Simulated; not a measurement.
# Simulated STM of Pt(310), part 3 of 3

Aim: Tersoff-Hamann images and vacuum spectra of Pt(310).

Plane-wave DFT, PBEsol, built-in PAW (the session's first sound run).

So far, work function, upper face (eV): step 2 (relaxation) 5.47.

### 3. Images and spectra (continued)

Level of this step: plane-wave DFT, PBEsol, built-in PAW; Tersoff-Hamann images.

Band density in the cb plane at fractional x = 0.500, with atoms of Pt within 0.2 Å of it.

Ten steps, logarithmic in the rise over the least value, from '0' (0.0 Å⁻³) to '9' (1.3 Å⁻³), each cell a mean:
```
00135899985235543110147787523566643100000000
00135899996212222332247888631234331100000000
00135799985200135664236887631112211000000000
00124677763100257776335665421111100000000000
00012454422211367877422333233221100000000000
00001222235542257887410112466542100000000000
00000123467874236775310014688864210000000000
00000124678886324443211026888875210000000000
00000124688886311222333126898874210000000000
00000013578875200125665424788653210000000000
00000012357753100146777622466432210000000000
00000011223332221247888631122223321000000000
00000011111234554247887531013566532100000000
00001111101357886335676420036888753100000000
00011232211478887422443221147998864200000000
00013455532478887411122344237999974200000000
00124677863268876310024676325888864200000000
```
Columns run along c (16.0 Å, from fractional 0.23 to 0.85 of the cell), rows up along b (6.2 Å). Atoms in or near the plane, at fractional coordinates: Pt at (0.33, 0.90), Pt at (0.38, 0.50), Pt at (0.43, 0.10), Pt at (0.47, 0.70), Pt at (0.52, 0.30), Pt at (0.57, 0.90), Pt at (0.62, 0.52), Pt at (0.66, 0.10).

By hand: a state at energy E under a flat barrier decays with κ = 0.512 √(barrier in eV) Å⁻¹. For the window at +0.05 V the mean barrier is 5.48 − (+0.03) = 5.45 eV, so κ = 1.20 Å⁻¹ for states at the zone centre; the fit gives 1.30 Å⁻¹. It is larger, as for states with momentum along the surface, which decay faster.

Over the biases and setpoints the corrugation runs from 0.45 to 1.1 Å.

### 4. Varying the input

A run with a changed input: it repeats the earlier run that gave the images with kpoints.mp_grid.grid from [16, 10, 1] to [4, 3, 1]; its output block differs too.

input.yaml

```yaml
crystal:
  lattice:
    - [3.92, 0.0, 0.0]
    - [0.0, 6.19806421, 0.0]
    - [0.0, 0.0, 25.6772898995]
  atoms:
    - { symbol: Pt, position: [0.5, 0.9, 0.3310318197] }
    - { symbol: Pt, position: [0.0, 0.2, 0.3551701312] }
    - { symbol: Pt, position: [0.5, 0.5, 0.3793084426] }
    - { symbol: Pt, position: [0.0, 0.8, 0.4034467541] }
    - { symbol: Pt, position: [0.5, 0.1, 0.4275850656] }
    - { symbol: Pt, position: [0.0, 0.4033380902, 0.4506717399] }
    - { symbol: Pt, position: [0.5, 0.7047053367, 0.4749403101] }
    - { symbol: Pt, position: [0.0, 0.0087403696, 0.5000863659] }
    - { symbol: Pt, position: [0.5, 0.3036973542, 0.5241994016] }
    - { symbol: Pt, position: [0.0, 0.6005627092, 0.5462861751] }
    - { symbol: Pt, position: [0.5, 0.9017995126, 0.5688371229] }
    - { symbol: Pt, position: [0.0, 0.2259319464, 0.5990881024] }
    - { symbol: Pt, position: [0.5, 0.5177640324, 0.6224874844] }
    - { symbol: Pt, position: [0.0, 0.8121080275, 0.6397593412] }
    - { symbol: Pt, position: [0.5, 0.0981192943, 0.6600429789] }
kpoints:
  mp_grid: { grid: [4, 3, 1] }
hamiltonian:
  xc: pbesol
scf:
  occupations: { method: fermi_dirac, width: 0.05 }
  convergence: { dr2_threshold: 1.0e-09 }
  n_extra_bands: 30
efield:
  axis: 3
  dipole_correction: true
  ramp_position: 0.97
  ramp_width: 0.06
output:
  band_densities: [{ e_range: [-0.4, 0] }, { e_range: [0, 0.4] }]
  write_potential: true
  write_density: true
  volumetric_format: npy
```

Run with:

```console
> dft run input.yaml --threads 4 --pin off --max-ram 6144MiB --backend cpu --events-out ev --progress --plain --runs-dir out
```

Numbers of over 12 decimals in the logs are rounded to 6 here.

Output:

```text
[...]
Crystal: 15 atoms, lattice volume = 623.866 Å³
Basis set: ecut = 420 eV, 12261 PW (Γ)
Bands: 165, of which v1, the nominal top of the filled ones, is band 135 counted from 1 (134 counted from 0)
Symmetry: 2 space group operations
[...]
k-points: 6 of 12 (time reversal used)
[...]
SCF iter   1: F=—  HF=-185750.225703 eV  |F-HF|=—  |Δ(HF+E_count)|=         —  Δρ=1.07e-2  dr2=4.48e0  ethr=1.77e-3  p=-0.017 e·Å  D=-4.83e-3 V/Å  ΔV_dip=0.12 eV  dr2_dipole=8.45e-2  V_vac-E_F(+/−)=5.16/5.04 eV  ⟨swp⟩=8.0  Hψ=4155  notcnv=0  defer=64
[...]
SCF iter  15: F=-185750.075290 eV  HF=-185750.075290 eV  |F-HF|=5.82e-11  |Δ(HF+E_count)|=   1.22e-9  Δρ=1.24e-7  dr2=2.17e-10  ethr=1.00e-12  p=-0.009 e·Å  D=-2.73e-3 V/Å  ΔV_dip=0.07 eV  dr2_dipole=2.34e-14  V_vac-E_F(+/−)=5.49/5.42 eV  ⟨swp⟩=14.5  Hψ=3345  notcnv=0
SCF 1 converged in 15 iterations: F = -185750.075290 eV  dr2 = 2.17e-10
[...]
WARN: The output density's exchange-correlation potential varies sharply where the density is thin. Do not read a vacuum level from v_tot or v_xc, or from such a field of the output density. On a cell that repeats whose density bears no net charge and no dipole along the vacuum's axis use v_es (v_loc + v_h of the components); under efield.dipole_correction with no amplitude use v_es + v_field, which holds any externa [...]
SCF converged after 15 iterations
Free energy (F): -185750.075290 eV
[...]
Internal energy: -185749.851370 eV  (E = F + TS)
E sigma→0 (E₀):  -185749.963330 eV
Entropy (-TS):   -0.223920 eV (-14.928 meV/atom)
Fermi energy:    4.888439 eV
Dipole field:    D = -0.002733 V/Å  (p = -0.009421 e·Å, saw-weighted, corrected)
Work function:   Φ+ = 5.4884 eV   Φ− = 5.4182 eV
[...]
--- Band table (eV; the first three rows and the last of 6) ---
  k-point 0: bands = [... 131 lower, 4.6763, 4.7400, 4.7669, 4.8057, 5.0855, 5.1127, 5.1221, 5.3098, ... 26 higher]
  k-point 1: bands = [... 131 lower, 4.7661, 4.7680, 4.8262, 4.9195, 5.0211, 5.1870, 5.2570, 5.2884, ... 26 higher]
  k-point 2: bands = [... 131 lower, 4.7812, 4.7951, 4.8598, 4.9432, 4.9686, 5.0844, 5.1368, 5.3695, ... 26 higher]
  k-point 5: bands = [... 131 lower, 4.6847, 4.7334, 4.7342, 4.8056, 4.9099, 4.9313, 5.0786, 5.2577, ... 26 higher]
--- Band densities, each state counted as filled ---
  window                                       electrons  max residual (eV)  cut levels
  e_range: [-0.4, 0]                           12.166667             2.3e-6           0
  e_range: [0, 0.4]                             8.500000             1.2e-5           0
```

Run time: 18 s. Hardware: 4 threads of Intel Xeon Platinum 8559C (Emerald Rapids), shared host; peak memory 2.3 GiB.

```tsv
quantity	this run	earlier run	difference
work function, upper face (eV)	5.488	5.478	0.010
work function, lower face (eV)	5.418	5.410	0.0078
dipole along the normal (e·Å)	-0.009421	-0.009101	-3.2e-4
decay constant at -0.4 V (Å⁻¹)	1.356	1.342	0.014
corrugation at -0.4 V, setpoint from 3 Å (Å)	0.9182	0.9459	-0.028
decay constant at +0.4 V (Å⁻¹)	1.204	1.228	-0.024
corrugation at +0.4 V, setpoint from 3 Å (Å)	0.9135	0.9078	0.0057
```

What moves beyond 0.01 in its unit (for the dipole 0.5 % and 5e-5 e·Å, for corrugations under 0.1 Å a tenth of their size): dipole along the normal (-0.00032 e·Å), corrugation at -0.4 V, setpoint from 3 Å (-0.0278 Å), decay constant at +0.4 V (-0.0235 Å⁻¹), decay constant at -0.4 V (+0.0137 Å⁻¹) and work function, upper face (+0.0102 eV).

The change shows in the results, which are not taken further.

### 5. A changed input

This step: plane-wave DFT, PBEsol, built-in PAW; Tersoff-Hamann images, but for the change named below.

Another changed input: it repeats the earlier run that gave the images with hamiltonian.xc from pbesol to lda, accuracy to low and basis.ecutwfc to 250 eV; its output block differs too.

Edit input.yaml of step 4 so:

```diff
@@ -22,5 +22,5 @@
 kpoints:
-  mp_grid: { grid: [4, 3, 1] }
+  mp_grid: { grid: [16, 10, 1] }
 hamiltonian:
-  xc: pbesol
+  xc: lda
 scf:
@@ -39 +39,4 @@
   volumetric_format: npy
+accuracy: low
+basis:
+  ecutwfc: "250 eV"
```

Output:

```text
Warning: basis.ecutwfc = 250 eV is below the records' recommended 420 eV, and the density's cutoff is lower with it unless basis.ecutrho_ratio is high enough to keep the records' density cutoff: compare with a run at a higher cutoff
[...]
Crystal: 15 atoms, lattice volume = 623.866 Å³
Basis set: ecut = 250 eV, 5531 PW (Γ)
Bands: 165, of which v1, the nominal top of the filled ones, is band 135 counted from 1 (134 counted from 0)
Symmetry: 2 space group operations
[...]
k-points: 54 of 160 (time reversal used)
[...]
SCF iter   1: F=—  HF=-183644.779283 eV  |F-HF|=—  |Δ(HF+E_count)|=         —  Δρ=2.84e-2  dr2=8.49e0  ethr=1.77e-3  p=-0.017 e·Å  D=-4.83e-3 V/Å  ΔV_dip=0.12 eV  dr2_dipole=8.52e-2  V_vac-E_F(+/−)=5.17/5.05 eV  ⟨swp⟩=7.8  Hψ=36472  notcnv=0  defer=680
[...]
SCF iter  15: F=-183643.742202 eV  HF=-183643.742202 eV  |F-HF|=3.49e-10  |Δ(HF+E_count)|=  1.16e-10  Δρ=1.56e-7  dr2=3.11e-10  ethr=1.00e-12  p=-0.009 e·Å  D=-2.74e-3 V/Å  ΔV_dip=0.07 eV  dr2_dipole=7.47e-12  V_vac-E_F(+/−)=5.81/5.74 eV  ⟨swp⟩=15.3  Hψ=33471  notcnv=0
WARN: efield: at this solve's end the planar-averaged density reaches 2.10e-5 e/Å³ inside the ramp window [0.9311, 0.0689] (bound 1e-5 e/Å³); by the running means of the window's planes the mean density over a ramp is at most 1.59e-5 e/Å³, which is held to the bound (the quickstart, § The vacuum guard, A window that rings); the window's nearer edge stands 6.73 Å from this solve's nearest atom along the axis. Its work [...]
SCF 1 converged in 15 iterations: F = -183643.742202 eV  dr2 = 3.11e-10
[...]
SCF converged after 15 iterations
Free energy (F): -183643.742202 eV
[...]
Internal energy: -183643.505757 eV  (E = F + TS)
E sigma→0 (E₀):  -183643.623979 eV
Entropy (-TS):   -0.236445 eV (-15.763 meV/atom)
Fermi energy:    4.644271 eV
Dipole field:    D = -0.002740 V/Å  (p = -0.009448 e·Å, saw-weighted, corrected)
Work function:   Φ+ = 5.8130 eV   Φ− = 5.7433 eV
[...]
Vacuum region:   at the solve's end the planar-averaged density reaches 2.10e-5 e/Å³ inside the ramp window [0.9311, 0.0689] (bound 1e-5 e/Å³); by the running means of the window's planes the mean density over a ramp is at most 1.59e-5 e/Å³, which is held to the bound (the quickstart, § The vacuum guard, A window that rings)
[...]
--- Band table (eV; the first three rows and the last of 54) ---
  k-point 0: bands = [... 131 lower, 4.4436, 4.5140, 4.5424, 4.5903, 4.8626, 4.8715, 4.8979, 5.0847, ... 26 higher]
  k-point 1: bands = [... 131 lower, 4.4194, 4.5033, 4.5150, 4.7294, 4.7880, 4.9590, 4.9669, 5.0542, ... 26 higher]
  k-point 2: bands = [... 131 lower, 4.4143, 4.4767, 4.6165, 4.6914, 4.7973, 4.8398, 4.8747, 5.0549, ... 26 higher]
  k-point 53: bands = [... 131 lower, 4.5563, 4.5648, 4.6000, 4.7015, 4.7894, 4.8990, 4.9944, 5.1029, ... 26 higher]
--- Band densities, each state counted as filled ---
  window                                       electrons  max residual (eV)  cut levels
  e_range: [-0.4, 0]                           11.025000             3.0e-6           0
  e_range: [0, 0.4]                             8.175000             2.4e-5           0
```

It took 69 s on 4 threads; peak memory 3.1 GiB.

```tsv
quantity	this run	earlier run	difference
work function, upper face (eV)	5.813	5.478	0.33
work function, lower face (eV)	5.743	5.410	0.33
dipole along the normal (e·Å)	-0.009448	-0.009101	-3.5e-4
decay constant at -0.4 V (Å⁻¹)	1.358	1.342	0.016
corrugation at -0.4 V, setpoint from 3 Å (Å)	0.9242	0.9459	-0.022
decay constant at +0.4 V (Å⁻¹)	1.243	1.228	0.016
corrugation at +0.4 V, setpoint from 3 Å (Å)	0.8722	0.9078	-0.036
```

What moves beyond 0.01 in its unit (for the dipole 0.5 % and 5e-5 e·Å, for corrugations under 0.1 Å a tenth of their size): work function, upper face (+0.335 eV), work function, lower face (+0.333 eV), dipole along the normal (-0.000347 e·Å), corrugation at +0.4 V, setpoint from 3 Å (-0.0355 Å) and corrugation at -0.4 V, setpoint from 3 Å (-0.0218 Å), among others.

With this change the program also warns of density in the ramp of the sawtooth; these numbers are not the system's.

### 6. Summary of results

```yaml
work_function: 5.48 eV
filled_states_sample_bias_minus_0p05_v_setpoint_the_mean_density_at_3_a: corrugation 1.1 Å, highest over Pt
filled_states_sample_bias_minus_0p05_v_setpoint_the_mean_density_at_5_a: corrugation 0.70 Å, highest over Pt
filled_states_sample_bias_minus_0p4_v_setpoint_the_mean_density_at_3_a: corrugation 0.95 Å, highest over Pt
filled_states_sample_bias_minus_0p4_v_setpoint_the_mean_density_at_5_a: corrugation 0.51 Å, highest over Pt
filled_states_sample_bias_minus_1p2_v_setpoint_the_mean_density_at_3_a: corrugation 0.92 Å, highest over Pt
filled_states_sample_bias_minus_1p2_v_setpoint_the_mean_density_at_5_a: corrugation 0.49 Å, highest over Pt
empty_states_sample_bias_plus_0p05_v_setpoint_the_mean_density_at_3_a: corrugation 0.95 Å, highest over Pt
empty_states_sample_bias_plus_0p05_v_setpoint_the_mean_density_at_5_a: corrugation 0.52 Å, highest over Pt
empty_states_sample_bias_plus_0p4_v_setpoint_the_mean_density_at_3_a: corrugation 0.91 Å, highest over Pt
empty_states_sample_bias_plus_0p4_v_setpoint_the_mean_density_at_5_a: corrugation 0.45 Å, highest over Pt
empty_states_sample_bias_plus_1p2_v_setpoint_the_mean_density_at_3_a: corrugation 0.90 Å, highest over Pt
empty_states_sample_bias_plus_1p2_v_setpoint_the_mean_density_at_5_a: corrugation 0.51 Å, highest over Pt
```

**Reading.** The bright spots lie over Pt in the filled states and over Pt in the empty states, with corrugations from 0.45 to 1.1 Å. Between 3 and 5 Å the density falls as exp(−2κz) with κ from 1.20 to 1.36 Å⁻¹, so the current drops by a factor of 11 to 15 per ångström. On this stepped face the corrugation is mostly the profile of the step. Windows of 0.1 eV or less hold few states of the mesh, so their images are sensitive to sampling. The Tersoff-Hamann model takes an s-wave tip and leaves out forces between tip and sample. The in-plane cell was held at the value typed in, not relaxed. Spin-orbit coupling is left out, which matters for the bands of elements this heavy.

[Logs are printed without paths, hosts, clocks, repeated set-up lines and the standing remarks that a program may print on its own settings, such as how far it seeks lower states.]

[Hosts, paths, dates, database ids (printed as entryN), source tags and the programs' standing remarks are cut or masked in the printed files.]
